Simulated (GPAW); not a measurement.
## Near-edge structure at the Ti K edge of BaTi2As2O (P4/mmm)

What does one-electron theory with a core hole give for the Ti K edge of BaTi2As2O (P4/mmm)?

Main program and level: GPAW 26.7.0; X-ray absorption from dipole matrix elements to empty bands, plane-wave PAW LDA+U.

## 1. Set-up

The structure is tetragonal, space group P4/mmm (No. 123). Conventional cell: a = 4.065 Å, b = 4.065 Å, c = 7.367 Å, α = 90.00°, β = 90.00°, γ = 90.00°. Nearest to Ba lie 8 As at 3.44 Å and 2 O at 3.68 Å. Nearest to As lie 4 Ti at 2.71 Å and 4 O at 3.39 Å and 4 Ba at 3.44 Å. Ti has 2 O at 2.03 Å and 4 As at 2.71 Å nearest. Nearest to O lie 4 Ti at 2.03 Å and 8 As at 3.39 Å and 2 Ba at 3.68 Å. Farther neighbours and most contacts between anions are not listed.

As a file:

```xyz
6
Lattice="4.0650 0.0000 0.0000 0.0000 4.0650 0.0000 0.0000 0.0000 7.3674" Properties=species:S:1:pos:R:3 pbc="T T T"
Ba    2.0325    2.0325    3.6837
As    0.0000    0.0000    5.5771
As    0.0000    0.0000    1.7903
Ti    2.0325    0.0000    0.0000
Ti    0.0000    2.0325    0.0000
O     2.0325    2.0325    0.0000
```

## 2. The field without a hole

A plain self-consistent run shows whether there is a gap, which decides the set-up of the core-hole run.

Input file scf.py:

```python
import numpy as np
from ase import Atoms
from ase.parallel import parprint, paropen
from gpaw import GPAW, PW, FermiDirac, Mixer, MixerDif, setup_paths
from gpaw.test import gen
setup_paths.insert(0, '.')
gen('Ti', name='nch1s', xcname='LDA', corehole=(1, 0, 0), write_xml=True)
from gpaw.mpi import world
world.barrier()

atoms = Atoms('BaAs2Ti2O',
    cell=[[4.064971, 0, 0],
     [0, 4.064971, 0],
     [0, 0, 7.367393]],
    scaled_positions=[[0.5, 0.5, 0.5],
     [0, 0, 0.756995],
     [0, 0, 0.243005],
     [0.5, 0, 0],
     [0, 0.5, 0],
     [0.5, 0.5, 0]],
    pbc=True)
atoms.calc = calc = GPAW(legacy_gpaw=True, mode=PW(500, force_complex_dtype=True), xc='LDA', setups={'Ti': ':d,3', 3: 'nch1s:d,3'},
    kpts={'size': (5, 5, 3), 'gamma': True}, occupations=FermiDirac(0.05),
    charge=0, mixer=Mixer(0.05, 8, 50), maxiter=150,
    convergence={'density': 0.0001, 'eigenstates': 1e-6}, txt='scf.txt')
energy = atoms.get_potential_energy() + calc.get_reference_energy()
ef = calc.get_fermi_level()
out = dict(energy=energy, fermi=ef, forces=atoms.get_forces().tolist())
parprint(f'all-electron energy {energy:.4f} eV, Fermi level {ef:.4f} eV')
ev = np.array([[calc.get_eigenvalues(k, s) for k in range(len(calc.get_ibz_k_points()))] for s in range(calc.get_number_of_spins())])
out['homo'], out['lumo'], out['counts'] = ev[ev < ef].max(), ev[ev > ef].min(), sorted(set((ev < ef).sum((0, 2)).tolist()))
out['filled'] = (ev[:, 0] < ef).sum(1).tolist()
import json
with paropen('out.json', 'w') as f:
    json.dump(out, f)
```

Started as:

```bash
$ OMP_NUM_THREADS=1 mpirun -n 2 gpaw python scf.py
```

Numbers of over 12 decimals in the logs are rounded to 6 here.

The program printed:

```text
Input parameters:
  convergence: {density: 0.0001,
                eigenstates: 1e-06}
  kpts: {gamma: True,
         size: (5, 5, 3)}
  maxiter: 150
  mixer: {backend: pulay,
          beta: 0.05,
          method: separate,
          nmaxold: 8,
          weight: 50}
  mode: {ecut: 500.0,
         force_complex_dtype: True,
         name: pw}
  occupations: {fixmagmom: False,
                name: fermi-dirac,
                width: 0.05}
  setups: {3: nch1s:d,3,
           Ti: :d,3}

Initialize ...

[... PAW data sets ...]

Reference energy: -392323.395381  # eV

Spin-paired calculation

[... convergence settings ...]
Symmetries present (total): 8
  [... symmetry matrices ...]

75 k-points: 5 x 5 x 3 Monkhorst-Pack grid
18 k-points in the irreducible part of the Brillouin zone
       k-points in crystal coordinates                weights
   0:     0.00000000    0.00000000    0.00000000          1/75
   1:     0.00000000    0.00000000    0.33333333          2/75
   2:     0.00000000    0.20000000    0.00000000          2/75
   3:     0.00000000    0.20000000    0.33333333          4/75
   4:     0.00000000    0.40000000    0.00000000          2/75
   5:     0.00000000    0.40000000    0.33333333          4/75
   6:     0.20000000    0.00000000    0.00000000          2/75
   7:     0.20000000    0.00000000    0.33333333          4/75
   8:     0.20000000    0.20000000    0.00000000          4/75
   9:     0.20000000    0.20000000    0.33333333          8/75
          ...
  17:     0.40000000    0.40000000    0.33333333          8/75

Wave functions: Plane wave expansion
  Cutoff energy: 500.000 eV
  Number of coefficients (min, max): 3062, 3131
  Pulay-stress correction: 0.000000 eV/Ang^3 (de/decut=0.000000)
  Using FFTW library
  Wavefunction extrapolation:
    Improved wavefunction reuse through dual PAW basis

Occupation numbers: Fermi-Dirac:
  width: 0.0500  # eV

Eigensolver
   Davidson(niter=2)

Densities:
  Coarse grid: 21*21*40 grid
  Fine grid: 42*42*80 grid
  Total Charge: 0.000000

Density mixing:
  Method: separate
  Backend: pulay
  Linear mixing parameter: 0.05
  old densities: 8
  Width of damping distribution: 1.1
  Damping of long wavelength oscillations: 50

[... Hamiltonian set-up ...]
Number of atoms: 6
Number of atomic orbitals: 43
Number of bands in calculation: 34
Number of valence electrons: 50
Bands to converge: occupied

... initialized

Initializing position-dependent things.

Density initialized from atomic densities
Creating initial wave functions:
  34 bands from LCAO basis set

Positions:
   0 Ba     2.032485    2.032485    3.683696    ( 0.0000,  0.0000,  0.0000)
   1 As     0.000000    0.000000    5.577080    ( 0.0000,  0.0000,  0.0000)
   2 As     0.000000    0.000000    1.790313    ( 0.0000,  0.0000,  0.0000)
   3 Ti     2.032485    0.000000    0.000000    ( 0.0000,  0.0000,  0.0000)
   4 Ti     0.000000    2.032485    0.000000    ( 0.0000,  0.0000,  0.0000)
   5 O      2.032485    2.032485    0.000000    ( 0.0000,  0.0000,  0.0000)

Unit cell:
           periodic     x           y           z      points  spacing
  1. axis:    yes    4.064971    0.000000    0.000000    21     0.1936
  2. axis:    yes    0.000000    4.064971    0.000000    21     0.1936
  3. axis:    yes    0.000000    0.000000    7.367393    40     0.1842

  Lengths:   4.064971   4.064971   7.367393
  Angles:   90.000000  90.000000  90.000000

Effective grid spacing dv^(1/3) = 0.1904

iter:   1   -41.139700
iter:   2   -40.485031   -0.98  -1.09
iter:   3   -38.745991   -0.70  -1.14
iter:   4   -38.736817   -1.82  -1.41
iter:   5   -38.788435   -1.71  -1.43
iter:   6   -39.146102   -0.80  -1.50
iter:   7   -38.900908   -2.34  -1.61
iter:   8   -38.949174   -2.53  -1.75
iter:   9   -38.811360   -2.47  -1.71
iter:  10   -38.703047   -1.72  -1.88
iter:  11   -38.705817   -2.35  -2.57
iter:  12   -38.708275c  -3.38  -2.70
iter:  13   -38.707662c  -3.14  -2.70
iter:  14   -38.707845c  -3.79  -3.00
iter:  15   -38.707845c  -3.84  -2.97
iter:  16   -38.707611c  -4.23  -3.27
iter:  17   -38.707727c  -4.50  -3.61
iter:  18   -38.707803c  -4.68  -3.58
iter:  19   -38.707711c  -4.97  -3.84
iter:  20   -38.707727c  -5.21  -4.13c
iter:  21   -38.707750c  -5.40  -4.14c
iter:  22   -38.707761c  -5.54  -4.15c
iter:  23   -38.707770c  -5.72  -4.42c
iter:  24   -38.707757c  -5.85  -4.23c
iter:  25   -38.707771c  -6.13c -4.66c

Converged after 25 iterations.

Dipole moment: (-0.000000, -0.000000, -0.000000) |e|*Ang

Energy contributions relative to reference atoms: (reference = -392323.395381)

Kinetic:        +36.334792
Potential:      -36.598396
External:        +0.000000
XC:             -38.425141
Entropy (-ST):   -0.023444
Local:           -0.007304
SIC:             +0.000000
--------------------------
Free energy:    -38.719494
Extrapolated:   -38.707771

Showing only first 2 kpts
 Kpt  Band  Eigenvalues  Occupancy
  0    23      7.33281    2.00000
  0    24      7.33281    2.00000
  0    25      7.85030    1.97298
  0    26      8.18763    0.15802

  1    23      7.10875    2.00000
  1    24      7.10875    2.00000
  1    25      8.13673    0.38372
  1    26      8.23371    0.06601

Fermi level: 8.06484

No gap
No difference between direct/indirect transitions

Forces in eV/Ang:
  0 Ba    0.00000    0.00000    0.00000
  1 As    0.00000    0.00000    0.24351
  2 As    0.00000    0.00000   -0.24351
  3 Ti    0.00000    0.00000    0.00000
  4 Ti    0.00000    0.00000    0.00000
  5 O     0.00000    0.00000    0.00000
Scalar-relativistic atomic LDA calculation for Ti (Titanium, Z=22)
Core hole in 1s state (1s occupation: 2.0)
600 radial gridpoints.
|------------------------------------------------|
|------------------------------------------------|
[... the atom generator's iteration count ...]

Energy contributions:
-------------------------
Kinetic:     +858.169401
XC:           -40.035523
Potential:  -1669.760805
-------------------------
Total:       -851.626927

state      eigenvalue         ekin         rmax
-----------------------------------------------
1s^2.0 :  -178.412898   235.142209        0.046
2s^2.0 :   -19.674824    40.676506        0.270
2p^6.0 :   -16.315972    39.591103        0.219
3s^2.0 :    -2.287902     8.427789        0.869
3p^6.0 :    -1.425558     7.161594        0.900
3d^2.0 :    -0.164024     3.704740        0.977
4s^2.0 :    -0.168799     0.875365        2.882
4p^0.0 :    -0.056429     0.465286        3.811
-----------------------------------------------
(units: Bohr and Hartree)

Generating PAW setup
Kinetic energy of the core from tauc = 793.509929
Cutoffs:
rc(s)=2.400
rc(p)=2.000
rc(d)=2.000
rc(vbar)=1.800
rc(comp)=2.300
rc(nct)=2.400

Kinetic energy of the core states: 789.184048
Charge: 0.0
Core electrons: 10.0
Valence electrons: 12.0
Pseudo-core charge: 0.000001
Shape function alpha=1.890
Pseudo-electron charge 6.382666
state    eigenvalue         norm
--------------------------------
3s(2) :    -2.287902     0.302066
4s(2) :    -0.168799     0.990650
3p(6) :    -1.425558     0.436626
4p(0) :    -0.056429     0.981035
3d(2) :    -0.164024     0.588737
*d    :     0.835976
--------------------------------

Diagonalizing with gridspacing h=0.050

state   all-electron     PAW
-------------------------------
3s:      -2.287902    -2.288205
3p:      -1.425558    -1.426242
3d:      -0.164024    -0.164519
*f:                    0.065395
-------------------------------
all-electron energy -392362.1032 eV, Fermi level 8.0648 eV
```

Wall time 29 s (2 MPI ranks of Arm Neoverse V2, shared host); peak memory 0.24 GiB; 57 s of CPU time.

The mesh shows no gap, so the system is treated as a metal and the core electron is put at the Fermi level (neutral cell).

## 3. Reference energy of the supercell

The photon energy needs a difference of total energies, so the cell and mesh of the coming hole run are first run without a hole.

scf.py: that of step 2 with these lines changed.

```diff
@@ -10,15 +10,21 @@
 
-atoms = Atoms('BaAs2Ti2O',
-    cell=[[4.064971, 0, 0],
-     [0, 4.064971, 0],
-     [0, 0, 7.367393]],
-    scaled_positions=[[0.5, 0.5, 0.5],
-     [0, 0, 0.756995],
-     [0, 0, 0.243005],
-     [0.5, 0, 0],
+atoms = Atoms('Ba2As4Ti4O2',
+    cell=[[-4.064971, 4.064971, 0],
+     [-4.064971, -4.064971, 0],
+     [4.064971, 0, 7.367393]],
+    scaled_positions=[[0.25, 0.75, 0.5],
+     [0.75, 0.25, 0.5],
+     [0.3784975, 0.3784975, 0.756995],
+     [0.8784975, 0.8784975, 0.756995],
+     [0.1215025, 0.1215025, 0.243005],
+     [0.6215025, 0.6215025, 0.243005],
+     [0.75, 0.75, 0],
+     [0.25, 0.25, 0],
+     [0.25, 0.75, 0],
+     [0.75, 0.25, 0],
      [0, 0.5, 0],
-     [0.5, 0.5, 0]],
+     [0.5, 0, 0]],
     pbc=True)
-atoms.calc = calc = GPAW(legacy_gpaw=True, mode=PW(500, force_complex_dtype=True), xc='LDA', setups={'Ti': ':d,3', 3: 'nch1s:d,3'},
-    kpts={'size': (5, 5, 3), 'gamma': True}, occupations=FermiDirac(0.05),
+atoms.calc = calc = GPAW(legacy_gpaw=True, mode=PW(500, force_complex_dtype=True), xc='LDA', setups={'Ti': ':d,3', 6: 'nch1s:d,3'},
+    kpts={'size': (3, 3, 3), 'gamma': True}, occupations=FermiDirac(0.1),
     charge=0, mixer=Mixer(0.05, 8, 50), maxiter=150,
```

The program printed:

```text
Input parameters:
  convergence: {density: 0.0001,
                eigenstates: 1e-06}
  kpts: {gamma: True,
         size: (3, 3, 3)}
  maxiter: 150
  mixer: {backend: pulay,
          beta: 0.05,
          method: separate,
          nmaxold: 8,
          weight: 50}
  mode: {ecut: 500.0,
         force_complex_dtype: True,
         name: pw}
  occupations: {fixmagmom: False,
                name: fermi-dirac,
[...]
<dir> UserWarning: Initial realspace grid (30,30,45) inconsistent with symmetries.
  warnings.warn(
<dir> UserWarning: Using symmetrized grid: (45,45,45).

  warnings.warn('Using symmetrized grid: ({},{},{}).\n'.format(*N_c))
<dir> UserWarning: Initial realspace grid (30,30,45) inconsistent with symmetries.
  warnings.warn(
<dir> UserWarning: Using symmetrized grid: (45,45,45).

  warnings.warn('Using symmetrized grid: ({},{},{}).\n'.format(*N_c))
all-electron energy -784724.1230 eV, Fermi level 8.1294 eV
[key lines of the parts left out:]
Converged after 28 iterations.
Dipole moment: (-0.000000, -0.000000, -0.000000) |e|*Ang
Free energy:    -77.462031
Fermi level: 8.12937
```

It took 1.9 min on 2 MPI ranks; peak memory 0.4 GiB.

Reference energy: -784724.123 eV with the cores included.

(Part 1 of 2 ends here.)

[Banner, clock and machine lines of the logs are left out without a mark of their own.]

[Logs are printed without paths, hosts, clocks, repeated set-up lines and the standing remarks that a program may print on its own settings, such as how far it seeks lower states.]

[Hosts, paths, dates, database ids (printed as entryN), source tags and the programs' standing remarks are cut or masked in the printed files.]

[Lists of maxima count a maximum above −3 eV only where it reaches 4 % of the highest in the window and stands out from its surroundings by 2 % of it (1.5 % where it reaches 55 %); shoulders and weaker maxima are passed over, and of the rest the first, up to two pre-edge ones and the few strongest are named.]
